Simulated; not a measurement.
## K on Ta(100): change of the work function

How does K on the hollow site change the work function of Ta(100) as the layer fills?

Main program and level: unnamed code; plane-wave DFT, PBEsol, built-in PAW, in the first sound run; inputs show where later runs differ.

### 1. Set-up

The cell holds 5 atoms: 5 Ta. Cell: a = 3.310 Å, b = 3.310 Å, c = 24.620 Å, α = 90.0°, β = 90.0°, γ = 90.0°. Vacuum lies along c.

### 2. The clean slab

The bare slab comes first, as the zero from which every change is counted. The two lowest layers are held at bulk places and the upper ones relax. The dipole correction removes the false field that a one-sided slab makes across the periodic vacuum, so each face gets a flat vacuum level of its own.

input.yaml reads:

```yaml
crystal:
  lattice:
    - [3.31, 0.0, 0.0]
    - [0.0, 3.31, 0.0]
    - [0.0, 0.0, 24.62]
  atoms:
    - { symbol: Ta, position: [0.0, 0.0, 0.3655564582] }
    - { symbol: Ta, position: [0.5, 0.5, 0.4327782291] }
    - { symbol: Ta, position: [0.0, 0.0, 0.5] }
    - { symbol: Ta, position: [0.5, 0.5, 0.5672217709] }
    - { symbol: Ta, position: [0.0, 0.0, 0.6344435418] }
kpoints:
  mp_grid: { grid: [9, 9, 1] }
hamiltonian:
  xc: pbesol
scf:
  occupations: { method: fermi_dirac, width: 0.1 }
  convergence: { dr2_threshold: 1.0e-08 }
efield:
  axis: 3
  dipole_correction: true
  ramp_position: 0.97
  ramp_width: 0.06
relax:
  f_tol: 0.02
  max_steps: 60
  constraints: [{ sites: [0, 1] }]
output:
  write_potential: true
  write_density: true
  volumetric_format: npy
```

Launch:

```sh
dft run input.yaml --threads 4 --pin off --max-ram 12288MiB --backend cpu --events-out ev --progress --plain --runs-dir out
```

Numbers of over 12 decimals in the logs are rounded to 6 here.

Output:

```text
Engine: dft, aarch64-unknown-linux-gnu
Pseudopotentials: kind: paw
Pseudopotential: Ta, paw, valence charge 13, recommended cutoff 420 eV (normal), Ta.paw
Functional definition: PBEsol
  exchange = pbesol_x
  correlation = pbesol_c
Crystal: 5 atoms, lattice volume = 269.739 Å³
Basis set: ecut = 420 eV, 5323 PW (Γ), exchange–correlation on 48×48×360 points (8 copies of the dense FFT grid, shifted against one another)
Bands: 39, of which v1, the nominal top of the filled ones, is band 33 counted from 1 (32 counted from 0)
Symmetry: 8 space group operations
k-points: 15 of 81
Non-local potential: Ta, projectors of the file, l = 0: 3, l = 1: 2, l = 2: 2, l = 3: 1
PAW form: soft (Blöchl's): semilocal exchange-correlation on the pseudo side does not see the compensation charge
PAW frozen core: Ta, regenerated for the run's functional, and the local potential with it (the file was generated under x = pbe(κ = 0.804, μ = 0.219515), c = pbe(β = 0.066725))
PAW one-centre angular grid: Ta, 590 points (default); XC on 64 Gauss nodes
Initial density: superposition of atomic densities (neutral atoms: chi_scale 0, normalization atom), corrected by the library's trained network
Initial wavefunctions: pseudopotential atomic-orbital guess
Functional: x = pbesol(κ = 0.804, μ = 0.123457), c = pbesol(β = 0.046)
SCF iter   1: F=—  HF=-49028.395183 eV  |F-HF|=—  |Δ(HF+E_count)|=         —  Δρ=8.01e-3  dr2=2.55e0  ethr=1.77e-3  p=-0.000 e·Å  D=-5.18e-14 V/Å  ΔV_dip=0.00 eV  dr2_dipole=1.10e-7  V_vac-E_F(+/−)=4.22/4.22 eV  ⟨swp⟩=8.3  Hψ=2790  notcnv=0
efield: sawtooth ramp at fractional position 0.9700 (set: `efield.ramp_position`, or a place that a band, a saddle search or an elastic batch's reference lends), width 0.0600; the density the first Hamiltonian is built on has a dipole p = -0.000 e·Å; the dipole correction subtracts the counter field D = -5.18e-14 V/Å, which shifts the + side's vacuum level by +0.00 eV against the − side's; the planar-averaged density in the ramp window peaks in size at 2.5e-5 e/Å³
preconditioner: auto → LDOS  [metal: Δε(μ)=0.035 eV  Ē_g=3.338 eV  σ=0.100 eV  W_gap=0.09  n_scr=44 (ndim 8)  ℏωp=11.3 eV  f_vac=0.563  D(μ)=5.06/eV (n_scr^D=14)  β→1.0]
SCF iter   2: F=—  HF=-49028.316482 eV  |F-HF|=—  |Δ(HF+E_count)|=   7.87e-2  Δρ=4.56e-3  dr2=7.68e-1  ethr=1.77e-3  p=-0.000 e·Å  D=-1.67e-5 V/Å  ΔV_dip=0.00 eV  dr2_dipole=2.19e-8  V_vac-E_F(+/−)=3.95/3.95 eV  ⟨swp⟩=3.2  Hψ=863  notcnv=0
SCF iter   3: F=—  HF=-49028.290841 eV  |F-HF|=—  |Δ(HF+E_count)|=   2.56e-2  Δρ=6.31e-4  dr2=3.22e-3  ethr=1.18e-3  p=-0.000 e·Å  D=-6.17e-6 V/Å  ΔV_dip=0.00 eV  dr2_dipole=3.04e-9  V_vac-E_F(+/−)=4.03/4.03 eV  ⟨swp⟩=1.8  Hψ=640  notcnv=0
SCF iter   4: F=—  HF=-49028.291981 eV  |F-HF|=—  |Δ(HF+E_count)|=   1.14e-3  Δρ=2.48e-4  dr2=5.19e-4  ethr=4.96e-6  p=-0.000 e·Å  D=-6.43e-7 V/Å  ΔV_dip=0.00 eV  dr2_dipole=1.51e-10  V_vac-E_F(+/−)=4.03/4.03 eV  ⟨swp⟩=2.7  Hψ=844  notcnv=0
SCF iter   5: F=—  HF=-49028.292009 eV  |F-HF|=—  |Δ(HF+E_count)|=   2.78e-5  Δρ=6.81e-5  dr2=3.87e-5  ethr=7.98e-7  p=0.000 e·Å  D=9.98e-8 V/Å  ΔV_dip=-0.00 eV  dr2_dipole=3.35e-12  V_vac-E_F(+/−)=4.03/4.03 eV  ⟨swp⟩=2.0  Hψ=785  notcnv=0
SCF iter   6: F=—  HF=-49028.292008 eV  |F-HF|=—  |Δ(HF+E_count)|=   3.74e-7  Δρ=1.76e-5  dr2=8.69e-6  ethr=5.96e-8  p=0.000 e·Å  D=1.58e-7 V/Å  ΔV_dip=-0.00 eV  dr2_dipole=5.34e-12  V_vac-E_F(+/−)=4.03/4.03 eV  ⟨swp⟩=2.1  Hψ=799  notcnv=0
SCF iter   7: F=—  HF=-49028.292078 eV  |F-HF|=—  |Δ(HF+E_count)|=   6.99e-5  Δρ=5.62e-6  dr2=3.22e-7  ethr=1.34e-8  p=0.000 e·Å  D=9.92e-8 V/Å  ΔV_dip=-0.00 eV  dr2_dipole=3.20e-13  V_vac-E_F(+/−)=4.03/4.03 eV  ⟨swp⟩=2.4  Hψ=866  notcnv=0
SCF iter   8: F=—  HF=-49028.292078 eV  |F-HF|=—  |Δ(HF+E_count)|=   5.33e-8  Δρ=1.73e-6  dr2=2.97e-8  ethr=4.96e-10  p=0.000 e·Å  D=3.55e-8 V/Å  ΔV_dip=-0.00 eV  dr2_dipole=1.64e-17  V_vac-E_F(+/−)=4.03/4.03 eV  ⟨swp⟩=2.5  Hψ=1105  notcnv=0
SCF iter   9: F=-49028.292078 eV  HF=-49028.292078 eV  |F-HF|=2.76e-10  |Δ(HF+E_count)|=   1.77e-8  Δρ=7.07e-7  dr2=1.91e-9  ethr=1.54e-11  p=0.000 e·Å  D=5.42e-9 V/Å  ΔV_dip=-0.00 eV  dr2_dipole=3.05e-16  V_vac-E_F(+/−)=4.03/4.03 eV  ⟨swp⟩=11.1  Hψ=4345  notcnv=0
SCF 1 converged in 9 iterations: F = -49028.292078 eV  dr2 = 1.91e-9
  greatest PAW one-centre occupation: 1.000 electrons in one spin orbital (limit 2), on the Ta atom at site 3 (counted from 0), in its partial waves of l = 0
relax step   1: F+E_penalty+E_count = -49028.29207838 eV  Δ(F+E_penalty+E_count) = +0.000e0 eV  max|allowed force component| = 1.741e0 eV/Å  Δτ_max = 0.0000 Å  (9 SCF iters, accepted)
Initial density: handed on by an earlier stage of this run
Initial wavefunctions: those handed on with the density
SCF iter   1: F=—  HF=-49028.701409 eV  |F-HF|=—  |Δ(HF+E_count)|=         —  Δρ=1.26e-2  dr2=2.70e0  ethr=3.10e-3  p=0.000 e·Å  D=1.22e-7 V/Å  ΔV_dip=-0.00 eV  dr2_dipole=3.44e-1  V_vac-E_F(+/−)=4.13/4.13 eV  ⟨swp⟩=5.7  Hψ=1580  notcnv=0
efield: sawtooth ramp at fractional position 0.9700 (set: `efield.ramp_position`, or a place that a band, a saddle search or an elastic batch's reference lends), width 0.0600; the density the first Hamiltonian is built on has a dipole p = 0.000 e·Å; the dipole correction subtracts the counter field D = 1.22e-7 V/Å, which shifts the + side's vacuum level by -0.00 eV against the − side's; the planar-averaged density in the ramp window peaks in size at 2.0e-6 e/Å³
preconditioner: auto → LDOS  [metal: Δε(μ)=0.046 eV  Ē_g=3.404 eV  σ=0.100 eV  W_gap=0.11  n_scr=44 (ndim 8)  ℏωp=11.3 eV  f_vac=0.572  D(μ)=4.78/eV (n_scr^D=14)  β→1.0]
SCF iter   2: F=—  HF=-49028.536382 eV  |F-HF|=—  |Δ(HF+E_count)|=   1.65e-1  Δρ=5.95e-3  dr2=4.55e-1  ethr=3.10e-3  p=0.023 e·Å  D=1.57e-2 V/Å  ΔV_dip=-0.39 eV  dr2_dipole=1.25e-1  V_vac-E_F(+/−)=3.71/4.10 eV  ⟨swp⟩=3.0  Hψ=940  notcnv=0
SCF iter   3: F=—  HF=-49028.502366 eV  |F-HF|=—  |Δ(HF+E_count)|=   3.40e-2  Δρ=1.87e-3  dr2=4.63e-2  ethr=6.99e-4  p=0.012 e·Å  D=7.87e-3 V/Å  ΔV_dip=-0.19 eV  dr2_dipole=1.60e-3  V_vac-E_F(+/−)=3.87/4.06 eV  ⟨swp⟩=3.0  Hψ=888  notcnv=0
SCF iter   4: F=—  HF=-49028.496803 eV  |F-HF|=—  |Δ(HF+E_count)|=   5.56e-3  Δρ=3.53e-4  dr2=1.34e-3  ethr=7.13e-5  p=0.014 e·Å  D=9.33e-3 V/Å  ΔV_dip=-0.23 eV  dr2_dipole=1.08e-4  V_vac-E_F(+/−)=3.82/4.05 eV  ⟨swp⟩=2.5  Hψ=854  notcnv=0
SCF iter   5: F=—  HF=-49028.496538 eV  |F-HF|=—  |Δ(HF+E_count)|=   2.65e-4  Δρ=8.24e-5  dr2=4.60e-5  ethr=2.06e-6  p=0.015 e·Å  D=9.84e-3 V/Å  ΔV_dip=-0.24 eV  dr2_dipole=1.89e-5  V_vac-E_F(+/−)=3.80/4.05 eV  ⟨swp⟩=2.3  Hψ=933  notcnv=0
[...]
SCF iter   5: F=—  HF=-49028.542508 eV  |F-HF|=—  |Δ(HF+E_count)|=   8.20e-4  Δρ=2.63e-4  dr2=2.10e-3  ethr=2.27e-5  p=0.016 e·Å  D=1.10e-2 V/Å  ΔV_dip=-0.27 eV  dr2_dipole=2.83e-4  V_vac-E_F(+/−)=3.77/4.04 eV  ⟨swp⟩=1.4  Hψ=592  notcnv=0
SCF iter   6: F=—  HF=-49028.542517 eV  |F-HF|=—  |Δ(HF+E_count)|=   8.47e-6  Δρ=6.74e-5  dr2=5.59e-5  ethr=3.23e-6  p=0.015 e·Å  D=9.91e-3 V/Å  ΔV_dip=-0.24 eV  dr2_dipole=2.16e-6  V_vac-E_F(+/−)=3.80/4.04 eV  ⟨swp⟩=1.9  Hψ=706  notcnv=0
SCF iter   7: F=—  HF=-49028.542524 eV  |F-HF|=—  |Δ(HF+E_count)|=   7.08e-6  Δρ=2.42e-5  dr2=1.01e-5  ethr=8.60e-8  p=0.014 e·Å  D=9.49e-3 V/Å  ΔV_dip=-0.23 eV  dr2_dipole=3.28e-7  V_vac-E_F(+/−)=3.81/4.04 eV  ⟨swp⟩=2.4  Hψ=845  notcnv=0
SCF iter   8: F=—  HF=-49028.542509 eV  |F-HF|=—  |Δ(HF+E_count)|=   1.46e-5  Δρ=8.77e-6  dr2=1.05e-6  ethr=1.56e-8  p=0.014 e·Å  D=9.38e-3 V/Å  ΔV_dip=-0.23 eV  dr2_dipole=5.38e-8  V_vac-E_F(+/−)=3.81/4.04 eV  ⟨swp⟩=2.0  Hψ=730  notcnv=0
SCF iter   9: F=—  HF=-49028.542589 eV  |F-HF|=—  |Δ(HF+E_count)|=   8.00e-5  Δρ=1.69e-6  dr2=2.72e-8  ethr=1.61e-9  p=0.014 e·Å  D=9.34e-3 V/Å  ΔV_dip=-0.23 eV  dr2_dipole=1.06e-9  V_vac-E_F(+/−)=3.81/4.04 eV  ⟨swp⟩=2.1  Hψ=765  notcnv=0
SCF iter  10: F=-49028.542589 eV  HF=-49028.542589 eV  |F-HF|=3.61e-9  |Δ(HF+E_count)|=   1.56e-8  Δρ=7.64e-7  dr2=5.80e-9  ethr=1.54e-11  p=0.014 e·Å  D=9.34e-3 V/Å  ΔV_dip=-0.23 eV  dr2_dipole=9.59e-10  V_vac-E_F(+/−)=3.81/4.04 eV  ⟨swp⟩=11.3  Hψ=4565  notcnv=0
SCF 3 converged in 10 iterations: F = -49028.542589 eV  dr2 = 5.80e-9
relax step   3: F+E_penalty+E_count = -49028.54258917 eV  Δ(F+E_penalty+E_count) = -4.598e-2 eV  max|allowed force component| = 3.044e-1 eV/Å  Δτ_max = 0.1973 Å  (10 SCF iters, accepted)
[...]
relax step   4: F+E_penalty+E_count = -49028.55377433 eV  Δ(F+E_penalty+E_count) = -1.119e-2 eV  max|allowed force component| = 6.872e-2 eV/Å  Δτ_max = 0.0687 Å  (8 SCF iters, accepted)
SCF iter   1: F=—  HF=-49028.554074 eV  |F-HF|=—  |Δ(HF+E_count)|=         —  Δρ=4.00e-4  dr2=1.63e-3  ethr=8.81e-5  p=0.013 e·Å  D=9.02e-3 V/Å  ΔV_dip=-0.22 eV  dr2_dipole=1.05e-6  V_vac-E_F(+/−)=3.82/4.04 eV  ⟨swp⟩=1.7  Hψ=858  notcnv=0
efield: sawtooth ramp at fractional position 0.9700 (set: `efield.ramp_position`, or a place that a band, a saddle search or an elastic batch's reference lends), width 0.0600; the density the first Hamiltonian is built on has a dipole p = 0.013 e·Å; the dipole correction subtracts the counter field D = 9.02e-3 V/Å, which shifts the + side's vacuum level by -0.22 eV against the − side's; the planar-averaged density in the ramp window peaks in size at 1.6e-6 e/Å³
preconditioner: auto → LDOS  [metal: Δε(μ)=0.027 eV  Ē_g=3.402 eV  σ=0.100 eV  W_gap=0.07  n_scr=44 (ndim 8)  ℏωp=11.3 eV  f_vac=0.576  D(μ)=4.70/eV (n_scr^D=12)  β→1.0]
SCF iter   2: F=—  HF=-49028.554018 eV  |F-HF|=—  |Δ(HF+E_count)|=   5.54e-5  Δρ=2.28e-4  dr2=9.34e-4  ethr=2.51e-6  p=0.014 e·Å  D=9.50e-3 V/Å  ΔV_dip=-0.23 eV  dr2_dipole=1.31e-4  V_vac-E_F(+/−)=3.80/4.04 eV  ⟨swp⟩=2.0  Hψ=874  notcnv=0
SCF iter   3: F=—  HF=-49028.553967 eV  |F-HF|=—  |Δ(HF+E_count)|=   5.12e-5  Δρ=4.79e-5  dr2=3.08e-5  ethr=1.44e-6  p=0.014 e·Å  D=9.21e-3 V/Å  ΔV_dip=-0.23 eV  dr2_dipole=3.90e-7  V_vac-E_F(+/−)=3.81/4.04 eV  ⟨swp⟩=2.0  Hψ=727  notcnv=0
SCF iter   4: F=—  HF=-49028.553969 eV  |F-HF|=—  |Δ(HF+E_count)|=   2.14e-6  Δρ=1.40e-5  dr2=2.40e-6  ethr=4.74e-8  p=0.014 e·Å  D=9.23e-3 V/Å  ΔV_dip=-0.23 eV  dr2_dipole=4.77e-7  V_vac-E_F(+/−)=3.81/4.04 eV  ⟨swp⟩=3.1  Hψ=912  notcnv=0
SCF iter   5: F=—  HF=-49028.554036 eV  |F-HF|=—  |Δ(HF+E_count)|=   6.72e-5  Δρ=3.89e-6  dr2=2.01e-7  ethr=3.69e-9  p=0.014 e·Å  D=9.23e-3 V/Å  ΔV_dip=-0.23 eV  dr2_dipole=2.99e-8  V_vac-E_F(+/−)=3.81/4.04 eV  ⟨swp⟩=2.1  Hψ=869  notcnv=0
SCF iter   6: F=—  HF=-49028.554036 eV  |F-HF|=—  |Δ(HF+E_count)|=   3.80e-8  Δρ=1.25e-6  dr2=1.64e-8  ethr=3.10e-10  p=0.014 e·Å  D=9.22e-3 V/Å  ΔV_dip=-0.23 eV  dr2_dipole=3.35e-9  V_vac-E_F(+/−)=3.81/4.04 eV  ⟨swp⟩=2.0  Hψ=925  notcnv=0
SCF iter   7: F=-49028.554036 eV  HF=-49028.554036 eV  |F-HF|=1.19e-9  |Δ(HF+E_count)|=   7.88e-9  Δρ=2.80e-7  dr2=6.77e-10  ethr=1.54e-11  p=0.014 e·Å  D=9.22e-3 V/Å  ΔV_dip=-0.23 eV  dr2_dipole=7.88e-11  V_vac-E_F(+/−)=3.81/4.04 eV  ⟨swp⟩=10.7  Hψ=4236  notcnv=0
SCF 5 converged in 7 iterations: F = -49028.554036 eV  dr2 = 6.77e-10
relax step   5: F+E_penalty+E_count = -49028.55403648 eV  Δ(F+E_penalty+E_count) = -2.622e-4 eV  max|allowed force component| = 4.456e-3 eV/Å  Δτ_max = 0.0084 Å  (7 SCF iters, accepted)
NSCF: frozen V_eff on 15 k-points
the band table was solved once a step of the walk had ended and its energy, with any forces and stress, was formed, with the checks that follow a solve (2706 applications of the Hamiltonian). They found nothing against the state; the energy, forces and stress were not computed again (output.eigenvalues in the input reference)
WARN: The output density's exchange-correlation potential varies sharply where the density is thin. Do not read a vacuum level from v_tot or v_xc, or from such a field of the output density. On a cell that repeats whose density bears no net charge and no dipole along the vacuum's axis use v_es (v_loc + v_h of the components); under efield.dipole_correction with no amplitude use v_es + v_field, which holds any externa [...]
SCF converged after 7 iterations
Free energy (F): -49028.554036 eV
Harris-Foulkes:  -49028.554036 eV  (|F-HF|=1.19e-9)
Internal energy: -49028.396380 eV  (E = F + TS)
E sigma→0 (E₀):  -49028.475208 eV
Entropy (-TS):   -0.157656 eV (-31.531 meV/atom)
Fermi energy:    3.789892 eV
Dipole field:    D = 0.009212 V/Å  (p = 0.013732 e·Å, saw-weighted, corrected)
Work function:   Φ+ = 3.8119 eV   Φ− = 4.0387 eV
Levels:          The Fermi level and band energies are counted from a zero that moves with the ramp; work functions are not
--- Per-component energies (eV) ---
  E_band       = -1502.544113
  E_kinetic    = 1822.304052
  E_local      = -68592.817173  (includes V_loc(G=0)·N_el)
  E_nonlocal   = 88.229652
  E_hartree    = 33382.662546
  E_xc         = -1079.010745
  E_vxc        = -1011.303742  (∫ρ·V_xc dr)
  E_paw        = -41361.869979  (= ΣΔE_a)
  E_vpaw       = -574.331117  (= ΣTr[D̂ρ^β])
  E_aug_tail   = 0.000705  (compensation charges beyond the density's cutoff)
  E_efield     = 0.000063  (sawtooth field / dipole correction)
  E_vefield    = 0.043832  (∫n·V_field dr)
  E_ewald      = 26711.036267
  E_core_change = 1.068232  (= ΣΔE_core)
  E_smearing   = -0.157656  (= −TS)
  E_closure    = 0.000000  (closes the sum)
  Σ components = -49028.554036   (vs F -49028.554036, Δ=0.00e0)
--- Forces (eV/Å), atoms counted from 1 ---
  atom   1  Ta     0.00000000     0.00000000     1.74928313
  atom   2  Ta     0.00000000     0.00000000    -1.74866396
  atom   3  Ta     0.00000000     0.00000000    -0.00127891
  atom   4  Ta    -0.00000000     0.00000000     0.00445597
  atom   5  Ta     0.00000000     0.00000000    -0.00378331
  max |Σ_I F_I| component: 1.29e-5 eV/Å
--- Band table (eV; the first three rows and the last of 15) ---
  k-point 0: bands = [... 29 lower, 3.8663, 4.1447, 4.2456, 4.2456, 4.4901, 4.4901, 4.8651, 4.8651, ... 2 higher]
  k-point 1: bands = [... 29 lower, 3.6119, 3.7706, 3.8814, 4.1581, 4.3913, 4.5019, 4.6165, 4.9208, ... 2 higher]
  k-point 2: bands = [... 29 lower, 3.1364, 3.2170, 3.5687, 3.9037, 4.2610, 4.2942, 4.8854, 5.3233, ... 2 higher]
  k-point 14: bands = [... 29 lower, 2.6676, 2.6918, 3.4029, 3.5694, 5.3951, 5.5232, 5.7548, 5.7564, ... 2 higher]
--- Relaxed structure (5 steps of the walk, 5 accepted, 0 SCFs on fresh bases) ---
  F+E_penalty+E_count = -49028.55403648 eV   max|allowed force component| = 4.456e-3 eV/Å
  atoms:
    - { symbol: Ta, position: [0.0, 0.0, 0.3655564582] }
    - { symbol: Ta, position: [0.5, 0.5, 0.4327782291] }
    - { symbol: Ta, position: [0, 0.0, 0.498570] }
    - { symbol: Ta, position: [0.5, 0.5, 0.565861] }
    - { symbol: Ta, position: [0, 0.0, 0.622411] }
```

Elapsed: 19 s, on 4 threads of Arm Neoverse V1, shared host; peak memory 0.6 GiB; 74 s of CPU time.

Relaxation path:

```csv
step,energy less that of the first step (eV),largest force component (eV/Å)
1,0.0000,1.7408
2,-0.2045,1.0018
3,-0.2505,0.3044
4,-0.2617,0.0687
5,-0.2620,0.0045
```

The run keeps the 8 symmetry operations that it works with, so distortions that break them were not tested.

The atoms that moved most (Å):

```csv
atom,dx,dy,dz,length
Ta5,0.000,0.000,-0.296,0.296
Ta3,0.000,0.000,-0.035,0.035
Ta4,0.000,0.000,-0.034,0.034
```

Numbers from this step:

* energy at zero smearing: -49028.4752 eV
* work function, upper face: 3.812 eV
* work function, lower face: 4.039 eV
* dipole along the normal: 0.01373 e·Å
* step between the vacuum levels: -0.2268 eV

Running mean over 1.655 Å of the planar mean; the ramp of the sawtooth is left out. The electron's electrostatic potential energy less the Fermi level by z:

```csv
z (Å),electron's electrostatic potential energy less the Fermi level (eV)
3.5,4.04
4.0,4.04
4.5,4.03
5.0,4.03
5.5,4.00
6.0,3.92
6.5,3.70
7.0,3.09
7.5,1.35
8.0,-2.50
8.5,-7.15
9.0,-9.69
9.5,-10.2
10.0,-10.1
10.5,-10.0
11.0,-10.2
11.5,-10.4
12.0,-10.3
12.5,-10.1
13.0,-10.0
13.5,-10.2
14.0,-11.1
14.5,-12.4
15.0,-11.9
15.5,-9.60
16.0,-5.59
16.5,-0.852
17.0,2.10
17.5,3.23
18.0,3.61
18.5,3.74
19.0,3.79
19.5,3.80
20.0,3.81
20.5,3.81
21.0,3.81
21.5,3.81
```

The relaxation took 5 steps and lowered the energy by 0.26 eV; the largest force on the free atoms ends at 0.0045 eV/Å.

The work function of the upper face is 3.81 eV.

(Part 1 of 5 ends here.)

[Logs are printed without paths, hosts, clocks, repeated set-up lines and the standing remarks that a program may print on its own settings, such as how far it seeks lower states.]

[Hosts, paths, dates, database ids (printed as entryN), source tags and the programs' standing remarks are cut or masked in the printed files.]

[Maps of the electrostatic potential energy from the program leave out the sawtooth potential of an applied field or a dipole correction, so their vacuum need not be flat; planar profiles and work functions include it.]
